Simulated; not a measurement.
**Lattice dynamics of SnPb (model cell, started as rocksalt type)**

How does SnPb (model cell, started as rocksalt type) vibrate, and is this structure a minimum?

Program: an electronic-structure code. Level of theory: DFT PBEsol, scalar-relativistic, plane waves, PAW; PAW set soft_1. Results are calculated unless marked as measured.

The structure was built from a prototype and need not be the compound's stable phase.

## 1. The starting structure

It takes space group Fm-3m (No. 225, cubic). The conventional cell has a = 5.950 Å, b = 5.950 Å, c = 5.950 Å, α = 90.00°, β = 90.00°, γ = 90.00°. Nearest to Pb lie 6 Sn at 2.98 Å. Sn has 6 Pb at 2.98 Å nearest. Farther neighbours are not listed.

## 2. Rough relaxation

The start is far from rest, so a relaxation with loose tolerances brings it close first.

input.yaml reads:

```yaml
crystal:
  lattice:
    - [0.0, 2.975, 2.975]
    - [2.975, 0.0, 2.975]
    - [2.975, 2.975, 0.0]
  atoms:
    - { symbol: Pb, position: [0.0, 0.0, 0.0] }
    - { symbol: Sn, position: [0.5, 0.5, 0.5] }
kpoints:
  mp_grid: { grid: [6, 6, 6] }
hamiltonian:
  xc: pbesol
  pseudopotentials: { kind: paw, paw: { folder: soft_1 }, xc_functional: pbe }
scf:
  occupations: { method: gaussian, width: 0.1 }
output:
  forces: true
  stress: true
  eigenvalues: true
relax:
  adjacent_minimum: "off"
  f_tol: 0.05
  max_steps: 80
  cell: { stress_tol: 0.5 }
```

Command:

```sh
$ dft run input.yaml --threads 4 --pin off --max-ram 10240MiB --backend cpu --events-out ev --progress --plain --runs-dir out
```

Numbers of over 12 decimals in the logs are rounded to 6 here.

What it wrote:

```text
The last accepted step is kept in <dir> (removed where the run ends without a failure and the disk answers)
Engine: dft, aarch64-unknown-linux-gnu
Pseudopotentials: kind: paw
Pseudopotential: Pb, paw, valence charge 14, recommended cutoff 420 eV (normal), soft_1/Pb.paw
Pseudopotential: Sn, paw, valence charge 14, recommended cutoff 420 eV (normal), soft_1/Sn.paw
Functional definition: PBEsol
[...]
--- Relaxed structure (2 steps of the walk, 2 accepted, 1 SCFs on fresh bases) ---
  F+E_penalty+E_count = -17706.72570054 eV   max|allowed force component| = 1.141e-28 eV/Å   (the final SCF, on the basis selected at the relaxed cell)
  cell:  # Å, volume = 60.7445 Å³
    - [0.0, 3.12003125, 3.12003125]
    - [3.12003125, 0, 3.12003125]
    - [3.12003125, 3.12003125, 0]
  atoms:
    - { symbol: Pb, position: [0, 0, 0] }
    - { symbol: Sn, position: [0.500000, 0.500000, 0.500000] }
[key lines of the parts left out:]
SCF converged after 4 iterations
Free energy (F): -17706.725701 eV
Fermi energy:    9.802346 eV
P = ⅓ Tr σ = -0.3332 GPa (-3.332 kbar)
```

Elapsed: 1.4 s, on 4 threads of Arm Neoverse V1, shared host; peak memory 0.33 GiB.

Step by step:

```tsv
step	energy less that of the first step (eV)	largest force component (eV/Å)	pressure (GPa)	volume (Å³)
1	0.0000	0.0000	9.06	52.66
2	-0.1875	0.0000	-0.33	60.74
3*	-0.1883	0.0000	-0.33	60.74
```

Relaxation steps marked * repeat the geometry before them on a plane-wave basis chosen anew for their cell, so energy and pressure can jump there.

Forces are held to the 48 operations that the run works with; a distortion that breaks them can't arise in this run.

```tsv
conventional cell, symmetrised	before	after	change
a (Å)	5.950	6.240	+4.9 %
b (Å)	5.950	6.240	+4.9 %
c (Å)	5.950	6.240	+4.9 %
volume (Å³/atom)	26.33	30.37	+15.3 %
```

The relaxed structure:

```
Pb Sn
1.0
     0.00000    3.12003    3.12003
     3.12003    0.00000    3.12003
     3.12003    3.12003    0.00000
Pb Sn
1 1
Direct
  0.00000 0.00000 0.00000
  0.50000 0.50000 0.50000
```

Numbers from this step:

```yaml
pressure: -0.3332 GPa
volume_per_atom: 30.37 Å³
gap_on_the_k_mesh: 0 eV
```

In this step the volume went from 26.33 to 30.37 Å³/atom.

## 3. Relaxation

Harmonic phonons are second derivatives at a point where the forces vanish, and they are wanted at zero stress, so atoms and cell are relaxed first.

input.yaml, the sections that differ from step 2:

```yaml
crystal:
  lattice:
    - [0.0, 3.12003125, 3.12003125]
    - [3.12003125, 0.0, 3.12003125]
    - [3.12003125, 3.12003125, 0.0]
  atoms:
    - { symbol: Pb, position: [0.0, 0.0, 0.0] }
    - { symbol: Sn, position: [0.5, 0.5, 0.5] }
kpoints:
  mp_grid: { grid: [12, 12, 12] }
relax:
  adjacent_minimum: "off"
  f_tol: 0.005
  max_steps: 80
  cell: { stress_tol: 0.05 }
# hamiltonian, scf, output: as in step 2
```

What it wrote:

```text
[...]
Crystal: 2 atoms, lattice volume = 60.744 Å³
Basis set: ecut = 420 eV, 1243 PW (Γ), exchange–correlation on 60×60×60 points (8 copies of the dense FFT grid, shifted against one another)
Bands: 18, of which v1, the nominal top of the filled ones, is band 14 counted from 1 (13 counted from 0)
Symmetry: 48 space group operations
[...]
k-points: 72 of 1728
[...]
k-point 71: bands = [... 10 lower, 1.7930, 3.3008, 6.4494, 6.4494, 11.9922, 12.3999, 16.1865, 16.1865]
--- Relaxed structure (3 steps of the walk, 3 accepted, 1 SCFs on fresh bases) ---
[...]
cell:  # Å, volume = 60.2299 Å³
    - [0, 3.111197, 3.111197]
    - [3.111197, 0, 3.111197]
    - [3.111197, 3.111197, 0]
  atoms:
    - { symbol: Pb, position: [0, 0, 0] }
    - { symbol: Sn, position: [0.500000, 0.500000, 0.500000] }
[key lines of the parts left out:]
SCF converged after 6 iterations
Free energy (F): -17706.727148 eV
Fermi energy:    9.954055 eV
P = ⅓ Tr σ = -0.0026 GPa (-0.026 kbar)
```

The job ended after 5.4 s (4 threads; peak memory 0.41 GiB).

Step by step:

```tsv
step	energy less that of the first step (eV)	largest force component (eV/Å)	pressure (GPa)	volume (Å³)
1	0.0000	0.0000	-0.40	60.74
2	-0.0006	0.0000	0.14	60.05
3	-0.0007	0.0000	0.00	60.23
4*	-0.0006	0.0000	0.00	60.23
```

Relaxation steps marked * repeat the geometry before them on a plane-wave basis chosen anew for their cell, so energy and pressure can jump there.

Forces are held to the 48 operations that the run works with; a distortion that breaks them can't arise in this run.

```tsv
conventional cell, symmetrised	before	after	change
a (Å)	6.240	6.222	-0.3 %
b (Å)	6.240	6.222	-0.3 %
c (Å)	6.240	6.222	-0.3 %
volume (Å³/atom)	30.37	30.11	-0.8 %
```

The relaxed structure:

```xyz
2
Lattice="0.0000 3.1112 3.1112 3.1112 0.0000 3.1112 3.1112 3.1112 0.0000" Properties=species:S:1:pos:R:3 pbc="T T T"
Pb    0.0000    0.0000    0.0000
Sn    3.1112    3.1112    3.1112
```

This step gave:

```
pressure        : -0.002567 GPa
volume per atom : 30.11 Å³
```

In this step the volume went from 30.37 to 30.11 Å³/atom.

## 4. Relaxing to small forces for the phonons

Phonons need a cell at rest on their own settings, so the relaxation is repeated with tight tolerances on forces and stress, using the mesh and the filling of the phonon run that follows.

input.yaml, the sections that differ from step 3:

```yaml
crystal:
  lattice:
    - [0.0, 3.1111967091, 3.1111967091]
    - [3.1111967091, 0.0, 3.1111967091]
    - [3.1111967091, 3.1111967091, 0.0]
  atoms:
    - { symbol: Pb, position: [0.0, 0.0, 0.0] }
    - { symbol: Sn, position: [0.5, 0.5, 0.5] }
scf:
  occupations: { method: methfessel_paxton, width: 0.2 }
relax:
  adjacent_minimum: "off"
  f_tol: 0.001
  max_steps: 60
  cell: { stress_tol: 0.01 }
# kpoints, hamiltonian, output: as in step 3
```

What it wrote:

```text
[...]
Crystal: 2 atoms, lattice volume = 60.230 Å³
Basis set: ecut = 420 eV, 1243 PW (Γ), exchange–correlation on 60×60×60 points (8 copies of the dense FFT grid, shifted against one another)
Bands: 18, of which v1, the nominal top of the filled ones, is band 14 counted from 1 (13 counted from 0)
Symmetry: 48 space group operations
[...]
k-points: 72 of 1728
[...]
k-point 71: bands = [... 10 lower, 1.7927, 3.3008, 6.4493, 6.4493, 11.9921, 12.3997, 16.1865, 16.1865]
--- Relaxed structure (1 steps of the walk, 1 accepted, 1 SCFs on fresh bases) ---
[...]
cell:  # Å, volume = 60.2299 Å³
    - [0.0, 3.1111967091, 3.1111967091]
    - [3.1111967091, 0.0, 3.1111967091]
    - [3.1111967091, 3.1111967091, 0.0]
  atoms:
    - { symbol: Pb, position: [0.0, 0.0, 0.0] }
    - { symbol: Sn, position: [0.500000, 0.500000, 0.500000] }
[key lines of the parts left out:]
SCF converged after 7 iterations
Free energy (F): -17706.724535 eV
Fermi energy:    9.954680 eV
P = ⅓ Tr σ = -0.0081 GPa (-0.081 kbar)
```

Elapsed: 3.2 s, on 4 threads; peak memory 0.41 GiB; 11 s of CPU time.

Little changed from the start: no atom moved by 0.005 Å and no cell edge by 0.1 %.

Numbers from this step:

* pressure: -0.008070 GPa

The forces vanish by symmetry and the pressure is -0.008 GPa, within the tolerances set. The cell now holds 30.11 Å³/atom.

## 5. Modes at Γ

The zone centre comes first: it holds the modes that light can see, as far as symmetry allows. No field response is asked, since the mesh shows no gap.

input.yaml: that of step 4 with these lines changed.

```diff
@@ -16,9 +16,4 @@
 output:
-  forces: true
-  stress: true
   eigenvalues: true
-relax:
-  adjacent_minimum: "off"
-  f_tol: 0.001
-  max_steps: 60
-  cell: { stress_tol: 0.01 }
+phonons:
+  method: dfpt
```

What it wrote:

```text
[...]
Crystal: 2 atoms, lattice volume = 60.230 Å³
Basis set: ecut = 420 eV, 1243 PW (Γ), exchange–correlation on 60×60×60 points (8 copies of the dense FFT grid, shifted against one another)
Bands: 18, of which v1, the nominal top of the filled ones, is band 14 counted from 1 (13 counted from 0)
Symmetry: 48 space group operations
k-points: 163 of 1728 (irreducible under 8 space group operations, time reversal used)
[...]
SCF iter   1: F=—  HF=-17706.917332 eV  |F-HF|=—  |Δ(HF+E_count)|=         —  Δρ=2.06e-2  dr2=5.04e-1  ethr=3.10e-3  ⟨swp⟩=5.8  Hψ=15631  notcnv=0
[...]
SCF iter  10: F=-17706.724535 eV  HF=-17706.724535 eV  |F-HF|=3.64e-12  |Δ(HF+E_count)|=  2.18e-11  S|Δr|=    0.00e0  Δρ=7.69e-8  dr2=3.44e-12  ethr=1.00e-12  ⟨swp⟩=5.7  Hψ=15781  notcnv=0
SCF 1 converged in 10 iterations: F = -17706.724535 eV  dr2 = 3.44e-12
[...]
DFPT response loops at Γ: preconditioner auto → Kerker (q_TF=auto, 2.401 Å⁻¹) (partly filled bands, converged f_vac=0.000); β = 1.00, the filter's whole step (`scf.mixing.beta` (0.50) is not read by the response loops under this deck's `scf.mixing.preconditioner`; to damp them name `kerker` or `kerker_dos`, under which they read `scf.mixing.beta`, and type it under 1.00, their step now; both keys bind the ground state too); Broyden in place of MSR1
SCF converged after 10 iterations
[...]
Free energy (F): -17706.724535 eV
[...]
Internal energy: -17706.721402 eV  (E = F + TS)
E sigma→0 (E₀):  -17706.723751 eV
Entropy (-TS):   -0.003133 eV (-1.567 meV/atom)
Fermi energy:    9.954680 eV
[...]
--- Band table (eV; the first three rows and the last of 163) ---
  k-point 0: bands = [... 10 lower, -1.3110, 7.7288, 10.1618, 10.1618, 10.1618, 15.2250, 15.2250, 15.2250]
  k-point 1: bands = [... 10 lower, -1.2312, 7.2164, 10.1793, 10.1793, 10.4861, 14.8605, 14.8744, 14.8744]
  k-point 2: bands = [... 10 lower, -0.9926, 6.1614, 10.2396, 10.2396, 10.9705, 14.1229, 14.1229, 14.1301]
  k-point 162: bands = [... 10 lower, 1.7927, 3.3008, 6.4493, 6.4493, 11.9921, 12.3997, 16.1865, 16.1865]
--- Phonons (Γ-DFPT): 2 representative perturbations + reference, on 163 of 1728 k-points (Σ response iterations 6) ---
  k mesh reduced under 8 symmetry operations, with k and −k counted as one. Each operation leaves every solved perturbation unchanged. A smaller set is not used because it would not reduce the number of displacements times k-points to solve
  ASR residual: 9.389e-6 → 0.000e0 eV/Å²; symmetrization residual: 6.840e-5 eV/Å²
  ASR residual per site (eV/Å²): 8.24e-6 9.39e-6
  Γ frequencies (cm⁻¹): 0.00 0.00 0.00 109.02 109.02 109.02
  non-analytic LO–TO correction: not included (Born effective charges unavailable; polar crystals: no LO–TO splitting at Γ)
```

Wall time 14 s (4 threads); peak memory 0.77 GiB.

Numbers from this step:

```
sum-rule residual before enforcement                    : 9.39e-6 eV/Å²
point group                                             : m-3m
highest optical mode at the zone centre (no LO-TO term) : 109.0 cm⁻¹
lowest optical zone-centre mode                         : 109.0 cm⁻¹
```

Patterns of degenerate modes are one choice out of their space. Modes at Γ, with each element's share of the kinetic energy:

```tsv
mode	frequency (cm⁻¹)	symmetry	Pb %	Sn %
1	0.0	acoustic	64	36
2	0.0	acoustic	64	36
3	0.0	acoustic	64	36
4	109.0	T1u	36	64
5	109.0	T1u	36	64
6	109.0	T1u	36	64
```

Displacements in mode 4 (109.0 cm⁻¹), the largest set to 1:
```
Pb1  0.00  0.00 -0.57
Sn2  0.00  0.00  1.00
```

Before it was imposed, the acoustic sum rule was missed by 9.4e-6 eV/Å². Small misses are needed for a sound result but don't prove that mesh and cutoff are converged. The lowest optical mode is real, 109 cm⁻¹.

(Part 1 of 2 ends here.)

[Logs are printed without paths, hosts, clocks, repeated set-up lines and the standing remarks that a program may print on its own settings, such as how far it seeks lower states.]

[Hosts, paths, dates, database ids (printed as entryN), source tags and the programs' standing remarks are cut or masked in the printed files.]
